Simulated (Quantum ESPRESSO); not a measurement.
# 1T-BiTeI, 1 layer: a series in the field along the normal, part 2 of 4

What law, if any, do the results for 1T-BiTeI, 1 layer follow against the field along the normal?

Quantum ESPRESSO 7.5; plane-wave DFT, PBE, PseudoDojo fully relativistic norm-conserving pseudopotentials.

So far. Step 2 (Relaxing cell and ions of the reference):  The last row is no step: it is a fresh SCF in the final cell with a new plane-wave basis, +0 meV from the row before.

**3. SCF with pw.x, 0 V/Å**

The self-consistent run of this member.

Level of this step: plane-wave DFT, PBE, PseudoDojo fully relativistic norm-conserving pseudopotentials (Quantum ESPRESSO 7.5).

File m0.scf.in:

```
&control
  prefix = 'm0.scf'
  outdir = './out'
  pseudo_dir = './pseudo'
  calculation = 'scf'
  tprnfor = .true.
  tefield = .true.
  dipfield = .true.
/
&system
  ibrav = 0
  nat = 3
  ntyp = 3
  ecutwfc = 68
  ecutrho = 272
  occupations = 'smearing'
  smearing = 'fd'
  degauss = 0.002
  edir = 3
  emaxpos = 0.97
  eopreg = 0.04
  eamp = 0.0
  noncolin = .true.
  lspinorb = .true.
  nbnd = 44
/
&electrons
  conv_thr = 1e-09
  mixing_beta = 0.4
  electron_maxstep = 120
  mixing_mode = 'plain'
/
ATOMIC_SPECIES
  I   126.9045  I.dojo-fr-pbe-0.4-standard.upf
  Bi  208.9804  Bi.dojo-fr-pbe-0.4-standard.upf
  Te  127.6000  Te.dojo-fr-pbe-0.4-standard.upf
CELL_PARAMETERS angstrom
  4.34045449400000 0.00000000000000 0.00000000000000
  -2.17022724700000 3.75894385600000 0.00000000000000
  0.00000000000000 0.00000000000000 20.22564813900000
ATOMIC_POSITIONS crystal
  I   0.666666666700 0.333333333300 0.403895657600
  Bi  0.000000000000 0.000000000000 0.507030507500
  Te  0.333333333300 0.666666666700 0.592645463600
K_POINTS automatic
  6 6 1 0 0 0
```

Command:

```
OMP_NUM_THREADS=1 mpirun -n 4 pw.x -nk 2 -in m0.scf.in > m0.scf.out
```

Output:

```text
[banner, memory and clock lines left out]
Program PWSCF v.7.5 starts
[citation notice left out]

[...]
bravais-lattice index     =            0
     lattice parameter (alat)  =       8.2023  a.u.
     unit-cell volume          =    2226.8968 (a.u.)^3
     number of atoms/cell      =            3
     number of atomic types    =            3
     number of electrons       =        38.00
     number of Kohn-Sham states=           44
     kinetic-energy cutoff     =      68.0000  Ry
     charge density cutoff     =     272.0000  Ry
     scf convergence threshold =      1.0E-09
     mixing beta               =       0.4000
     number of iterations used =            8  plain     mixing
     Exchange-correlation= PBE
                           (   1   4   3   4   0   0   0)
     Non magnetic calculation with spin-orbit

[...]
PseudoPot. # 1 for I  read from file:
     ./pseudo/I.dojo-fr-pbe-0.4-standard.upf
     Pseudo is Norm-conserving + core correction, Zval =  7.0
     Generated using ONCVPSP code by D. R. Hamann
     Using radial grid of 1210 points, 10 beta functions with:
                l(1) =   0
                l(2) =   0
                l(3) =   1
                l(4) =   1
                l(5) =   1
                l(6) =   1
                l(7) =   2
                l(8) =   2
                l(9) =   2
               l(10) =   2

     PseudoPot. # 2 for Bi read from file:
     ./pseudo/Bi.dojo-fr-pbe-0.4-standard.upf
     Pseudo is Norm-conserving + core correction, Zval = 15.0
     Generated using ONCVPSP code by D. R. Hamann
     Using radial grid of 1562 points, 10 beta functions with:
                l(1) =   0
                l(2) =   0
                l(3) =   1
                l(4) =   1
                l(5) =   1
                l(6) =   1
                l(7) =   2
                l(8) =   2
                l(9) =   2
               l(10) =   2

     PseudoPot. # 3 for Te read from file:
     ./pseudo/Te.dojo-fr-pbe-0.4-standard.upf
     Pseudo is Norm-conserving + core correction, Zval = 16.0
     Generated using ONCVPSP code by D. R. Hamann
     Using radial grid of 1324 points, 10 beta functions with:
                l(1) =   0
                l(2) =   0
                l(3) =   1
                l(4) =   1
                l(5) =   1
                l(6) =   1
                l(7) =   2
                l(8) =   2
                l(9) =   2
               l(10) =   2

     atomic species   valence    mass     pseudopotential
     I                 7.00   126.90450     I ( 1.00)
     Bi               15.00   208.98040     Bi( 1.00)
     Te               16.00   127.60000     Te( 1.00)

     No symmetry found

[...]
number of k points=    20  Fermi-Dirac smearing, width (Ry)=  0.0020
[...]
Dense  grid:   168801 G-vectors     FFT dimensions: (  45,  45, 216)

     Initial potential from superposition of free atoms

     starting charge      37.9986, renormalised to      38.0000

     negative rho (up, down):  6.461E-05 0.000E+00

     Adding external electric field

     Computed dipole along edir(3) :
        Dipole               -0.0005 Ry au,         -0.0013 Debye
        Dipole field         -0.0000 Ry au,

        Potential amp.        0.0002 Ry
        Total length         36.6921 bohr

     Starting wfcs are   44 randomized atomic wfcs

     per-process dynamical memory:   256.5 Mb

     Self-consistent Calculation

     iteration #  1     ecut=    68.00 Ry     beta= 0.40
     Davidson diagonalization with overlap
     ethr =  1.00E-02,  avg # of iterations =  2.4

     Threshold (ethr) on eigenvalues was too large:
     Diagonalizing with lowered threshold

     Davidson diagonalization with overlap
     ethr =  1.90E-04,  avg # of iterations =  3.9

     negative rho (up, down):  3.438E-05 0.000E+00

     Adding external electric field

     Computed dipole along edir(3) :
        Dipole                0.1713 Ry au,          0.4354 Debye
        Dipole field          0.0010 Ry au,

        Potential amp.       -0.0709 Ry
        Total length         36.6921 bohr

     total energy              =    -399.36013810 Ry
     estimated scf accuracy    <       0.05837201 Ry

     iteration #  2     ecut=    68.00 Ry     beta= 0.40
[...]
negative rho (up, down):  2.610E-05 0.000E+00

[...]
Dipole               -0.0905 Ry au,         -0.2301 Debye
[...]
total energy              =    -399.36458761 Ry
     estimated scf accuracy    <       0.05180100 Ry

     iteration #  3     ecut=    68.00 Ry     beta= 0.40
[...]
negative rho (up, down):  2.111E-05 0.000E+00

[...]
Dipole                0.0801 Ry au,          0.2036 Debye
[...]
total energy              =    -399.36842780 Ry
     estimated scf accuracy    <       0.09266208 Ry

     iteration #  4     ecut=    68.00 Ry     beta= 0.40
[...]
negative rho (up, down):  6.167E-06 0.000E+00

[...]
Dipole                0.0828 Ry au,          0.2104 Debye
[...]
total energy              =    -399.37596570 Ry
     estimated scf accuracy    <       0.00223813 Ry

     iteration #  5     ecut=    68.00 Ry     beta= 0.40
[...]
negative rho (up, down):  5.402E-07 0.000E+00

[...]
Dipole                0.0762 Ry au,          0.1936 Debye
[...]
total energy              =    -399.37617328 Ry
     estimated scf accuracy    <       0.00024163 Ry

     iteration #  6     ecut=    68.00 Ry     beta= 0.40
[...]
negative rho (up, down):  4.126E-08 0.000E+00

[...]
Dipole                0.0775 Ry au,          0.1969 Debye
[...]
total energy              =    -399.37619866 Ry
     estimated scf accuracy    <       0.00001853 Ry

     iteration #  7     ecut=    68.00 Ry     beta= 0.40
[...]
Dipole                0.0770 Ry au,          0.1956 Debye
[...]
total energy              =    -399.37620097 Ry
     estimated scf accuracy    <       0.00000166 Ry

     iteration #  8     ecut=    68.00 Ry     beta= 0.40
[...]
Dipole                0.0765 Ry au,          0.1945 Debye
[...]
total energy              =    -399.37620122 Ry
     estimated scf accuracy    <       0.00000065 Ry

     iteration #  9     ecut=    68.00 Ry     beta= 0.40
[...]
Dipole                0.0766 Ry au,          0.1948 Debye
[...]
total energy              =    -399.37620131 Ry
     estimated scf accuracy    <       0.00000004 Ry

     iteration # 10     ecut=    68.00 Ry     beta= 0.40
[...]
Dipole                0.0767 Ry au,          0.1949 Debye
[...]
total energy              =    -399.37620132 Ry
     estimated scf accuracy    <          2.7E-09 Ry

     iteration # 11     ecut=    68.00 Ry     beta= 0.40
[...]
Dipole                0.0766 Ry au,          0.1946 Debye
[...]
End of self-consistent calculation

          k = 0.0000 0.0000 0.0000 ( 21209 PWs)   bands (ev):

   -38.3373 -38.3373 -38.3207 -38.3207 -36.8757 -36.8757 -36.8620 -36.8620
   -36.8538 -36.8538 -25.5273 -25.5273 -25.5173 -25.5173 -22.5495 -22.5495
   -22.5354 -22.5354 -22.5326 -22.5326 -14.1691 -14.1691 -12.8520 -12.8520
    -9.6003  -9.6003  -3.8773  -3.8773  -2.7820  -2.7820  -2.5686  -2.5686
    -2.1587  -2.1587  -1.8291  -1.8291  -1.6483  -1.6483  -0.7606  -0.7606
     0.7820   0.7820   1.3142   1.3142

          k = 0.0000 0.1925 0.0000 ( 21081 PWs)   bands (ev):

   -38.3371 -38.3371 -38.3206 -38.3206 -36.8754 -36.8754 -36.8619 -36.8619
   -36.8537 -36.8536 -25.5266 -25.5266 -25.5177 -25.5172 -22.5486 -22.5478
   -22.5370 -22.5368 -22.5318 -22.5314 -13.9746 -13.9735 -12.7339 -12.7291
    -9.7985  -9.7831  -4.3970  -4.0228  -3.8412  -3.5237  -2.8886  -2.8121
    -2.7381  -2.6490  -2.0952  -2.0422  -1.5637  -1.5248  -0.1616  -0.1358
     1.2338   1.2404   1.6061   1.6490

[...]
the Fermi energy is    -1.1247 ev

!    total energy              =    -399.37620132 Ry
     estimated scf accuracy    <          3.2E-10 Ry
     smearing contrib. (-TS)   =      -0.00000001 Ry
     internal energy E=F+TS    =    -399.37620131 Ry

     The total energy is F=E-TS. E is the sum of the following terms:
     one-electron contribution =   -1271.34504616 Ry
     hartree contribution      =     639.77552004 Ry
     xc contribution           =    -100.20733990 Ry
     ewald contribution        =     332.40063162 Ry
     electric field correction =       0.00003309 Ry

     convergence has been achieved in  11 iterations

     Forces acting on atoms (cartesian axes, Ry/au):

     atom    1 type  1   force =     0.00000003    0.00000010   -0.00729147
     atom    2 type  2   force =    -0.00000009   -0.00000016   -0.00164782
     atom    3 type  3   force =     0.00000007    0.00000007    0.00893929

     Total force =     0.011653     Total SCF correction =     0.000096

[...]
```

It took 4.4 min on 4 MPI ranks of Arm Neoverse V1, shared host; peak memory 1.6 GiB; 18 min of CPU time.

Numbers from this step:

| Item | Value |
| --- | --- |
| free energy | -5433.7900 eV |
| Fermi energy | -1.125 eV |
| dipole along the normal | 0.04051 e·Å |
| valence top, on the run's zero | -1.525 eV |
| conduction bottom, on the run's zero | -0.7606 eV |
| gap by band count | 0.7642 eV |

**4. Electrostatic potential, 0 V/Å**

plot_num = 11 writes the bare and Hartree potential, from which vacuum levels or, in a crystal, the mean potential are read.

File m0.pot.in:

```
&inputpp
  prefix = 'm0.scf'
  outdir = './out'
  filplot = 'm0.pot.dat'
  plot_num = 11
/
```

Command:

```
OMP_NUM_THREADS=1 mpirun -n 4 pp.x -in m0.pot.in > m0.pot.out
```

Output:

```text
[banner, memory and clock lines left out]
Program POST-PROC v.7.5 starts

          URL

     ./out/m0.scf.save/

     IMPORTANT: XC functional enforced from input :
     Exchange-correlation= PBE
                           (   1   4   3   4   0   0   0)
     Any further DFT definition will be discarded
     Please, verify this is what you really want

     Adding external electric field

     Computed dipole along edir(3) :
        Dipole                0.0766 Ry au,          0.1946 Debye
        Dipole field          0.0004 Ry au,

        Potential amp.       -0.0317 Ry
        Total length         36.6921 bohr

     Calling punch_plot, plot_num =  11

     Adding external electric field

     Computed dipole along edir(3) :
        Dipole                0.0766 Ry au,          0.1946 Debye
        Dipole field          0.0004 Ry au,

        Potential amp.       -0.0317 Ry
        Total length         36.6921 bohr

     Writing data to file  m0.pot.dat
     Message from routine chdens:
     namelist plot not found or invalid, exiting
```

Elapsed: 1.1 s, on 4 MPI ranks; peak memory 0.09 GiB.

Numbers from this step:

| Property | Result |
| --- | --- |
| slope of the potential above | 5.31e-5 eV/Å |
| upper vacuum line continued to the top atoms, over the valence top | 5.403 eV |
| slope of the potential below | -2.39e-5 eV/Å |
| lower vacuum line continued to the bottom atoms, over the valence top | 5.852 eV |
| vacuum level at the upper face over the valence top of the mesh | 5.403 eV |
| vacuum level at the lower face over the valence top of the mesh | 5.852 eV |

Electrostatic potential energy of an electron, with the sawtooth; zero at the highest filled level of the SCF mesh. The potential energy, planar mean by z:

z (Å), potential energy, planar mean (eV) and a bar from the least value:
```
      0.0       5.74 ##############################
      0.5       5.85 ##############################
      1.0       5.85 ##############################
      1.5       5.85 ##############################
      2.0       5.85 ##############################
      2.5       5.85 ##############################
      3.0       5.85 ##############################
      3.5       5.85 ##############################
      4.0       5.85 ##############################
      4.5       5.85 ##############################
      5.0       5.85 ##############################
      5.5       5.83 ##############################
      6.0       5.77 ##############################
      6.5       5.51 #############################
      7.0       4.33 ###########################
      7.5      -0.02 ##################
      8.0      -6.41 #####
      8.5      -5.32 #######
      9.0      -0.13 ##################
      9.5      -1.56 ###############
     10.0      -7.70 ##
     10.5      -8.13 #
     11.0      -3.47 ###########
     11.5      -5.32 #######
     12.0      -8.58 
     12.5      -3.21 ###########
     13.0       2.82 ########################
     13.5       4.75 ############################
     14.0       5.24 #############################
     14.5       5.36 #############################
     15.0       5.39 #############################
     15.5       5.40 #############################
     16.0       5.40 #############################
     16.5       5.40 #############################
     17.0       5.40 #############################
     17.5       5.40 #############################
     18.0       5.40 #############################
     18.5       5.40 #############################
     19.0       5.40 #############################
     19.5       5.40 #############################
     20.0       5.61 ##############################
```

[end of part 2 of 4]

[Logs are printed without paths, hosts, clocks, repeated set-up lines and the standing remarks that a program may print on its own settings, such as how far it seeks lower states.]

[Hosts, paths, dates, database ids (printed as entryN), source tags and the programs' standing remarks are cut or masked in the printed files.]

[Maps of the electrostatic potential energy from the unnamed code leave out the sawtooth potential of an applied field or a dipole correction, so their vacuum need not be flat; planar profiles and work functions include it.]
